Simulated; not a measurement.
## KTaSe3 (built on the sites of a database entry of KTaO3), mode at q = (-0.5, -0.5, -0.5) of 50.9i cm⁻¹, pattern of space group no. 167: energy from the parent against largest atomic shift, fitted and tested on a withheld row

System: KTaSe3 (built on the sites of a database entry of KTaO3), mode at q = (-0.5, -0.5, -0.5) of 50.9i cm⁻¹, pattern of space group no. 167, 2 K, 2 Ta and 6 Se in the cell. Cell as run: a = 7.068, b = 7.068, c = 7.068 Å, angles 90.0, 60.0, 60.0°, 10 atoms. From the study “KTaSe3 (built on the sites of a database entry of KTaO3): following an unstable mode”.

Method: DFT LDA, scalar-relativistic, plane waves, PAW. Settings shared by all rows: cutoff 420 eV, 6×6×6 k-mesh, Methfessel-Paxton occupations, smearing width 0.15 eV. Each path keeps the symmetry of its pattern, so a lower phase may lie along a pattern not tried. Spin-orbit coupling is left out, which can matter for the heavy elements here. The starting cell was built on a prototype and not taken from a measurement, so the phase need not exist.

Computed values, one withheld:

```csv
largest atomic shift (Å),energy from the parent (meV/atom)
0,0.00
0.04,-0.21
0.08,-0.85
0.14,?
0.22,-5.93
0.32,-10.63
0.45,-9.97
0.6,20.01
```

**Question.** Choose a law, fit it, and give the withheld energy from the parent (largest atomic shift = 0.14 Å).

**Law.** Measured from the parent, where it is zero, the energy is expanded in even powers of the amplitude, as for a mode whose two signs are alike. In symbols, E = c2 u² + c4 u⁴ + c6 u⁶, with energy from the parent in meV/atom.

**Fit.** Least squares on 6 rows gives c2 = -144.841, c4 = 360.573 and c6 = 545.007.

```csv
largest atomic shift (Å),computed,fit,computed − fit
0.04,-0.21,-0.231,0.021
0.08,-0.85,-0.912,0.062
0.22,-5.93,-6.104,0.174
0.32,-10.63,-10.466,-0.164
0.45,-9.97,-10.019,0.049
0.6,20.01,20.015,-0.005
```

The quadratic term is negative, so the parent is unstable along this mode; the fit's minimum lies at u = 0.387 Å, 11.8 meV/atom down.

**Prediction.** At largest atomic shift = 0.14 Å the law predicts -2.696 meV/atom. The computed value is -2.56 meV/atom, 0.136 above the prediction. The row lies between fitted rows, so this is an interpolation. The miss is 1.3 times the rms residual of the fit, 0.103.

Wall times in the study that this comes from, which may hold more runs than are used here (LDA, KTaSe3, cutoff 420 eV), all on 8 threads of AMD EPYC 9R45 (Zen 5), shared host:

| run | atoms | k-mesh | q-mesh | runs | wall time |
| --- | --- | --- | --- | --- | --- |
| SCF | 5 | 4×4×4 | – | 1 | 0.3 s |
| cell relaxation | 5 | 6×6×6 | – | 3 | 1.3 to 3.2 s each |
| DFPT phonons | 5 | 6×6×6 | – | 1 | 8.2 s |
| DFPT phonons | 5 | 6×6×6 | 2×2×2 | 1 | 39 s |
| SCF | 10 | 6×6×6 | – | 17 | 1.1 to 2.5 s each |
| cell relaxation | 10 | 6×6×6 | – | 1 | 16 s |

[Logs are printed without paths, hosts, clocks, repeated set-up lines and the standing remarks that a program may print on its own settings, such as how far it seeks lower states.]

[Hosts, paths, dates, database ids (printed as entryN), source tags and the programs' standing remarks are cut or masked in the printed files.]
